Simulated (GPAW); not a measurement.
```
! title: OH/Hf(0001): simulated STM images
! method: GPAW, PAW setups; slab in vacuum (and 1 further level or step)
! program: GPAW 26.7.0
! settings of one run: mode pw, cutoff 500 eV, PBE, k mesh (11, 11), fermi-dirac smearing, smearing width 0.1 eV, nbands 160, dipole on, probe 6.8 Å, height 4 Å, STM (-0.5, 0.5) V
! cost: 2 runs, 85 min in all on 1 thread of Arm Neoverse V1, shared host (the runs of this entry)
! notes: The images are of Tersoff-Hamann type: an s-wave tip, no tip-sample forces, heights closer than in a microscope. The in-plane lattice was kept as typed, which isn’t the functional’s own and leaves some strain; spin-orbit coupling and temperature are left out.
! work function, upper and lower face: 1.517 and 4.345 eV
! dipole along the normal: 0.138 e Å
! corrugation at -0.5 V: 0.0499 Å as printed, 0.028 Å or less without short-wave noise
! corrugation at 0.5 V: 0.0377 Å
CELL_PARAMETERS angstrom
3.20000 0.00000 0.00000
1.60000 2.77128 0.00000
0.00000 0.00000 28.98360
ATOMIC_POSITIONS crystal
Hf 0.66667 0.66667 0.31052
Hf 0.00000 0.00000 0.39785
Hf 0.66667 0.66667 0.48672
Hf 0.00000 0.00000 0.57438
O 0.00000 0.00000 0.64074
H 0.00000 0.00000 0.67401
```

[Logs are printed without paths, hosts, clocks, repeated set-up lines and the standing remarks that a program may print on its own settings, such as how far it seeks lower states.]

[Hosts, paths, dates, database ids (printed as entryN), source tags and the programs' standing remarks are cut or masked in the printed files.]
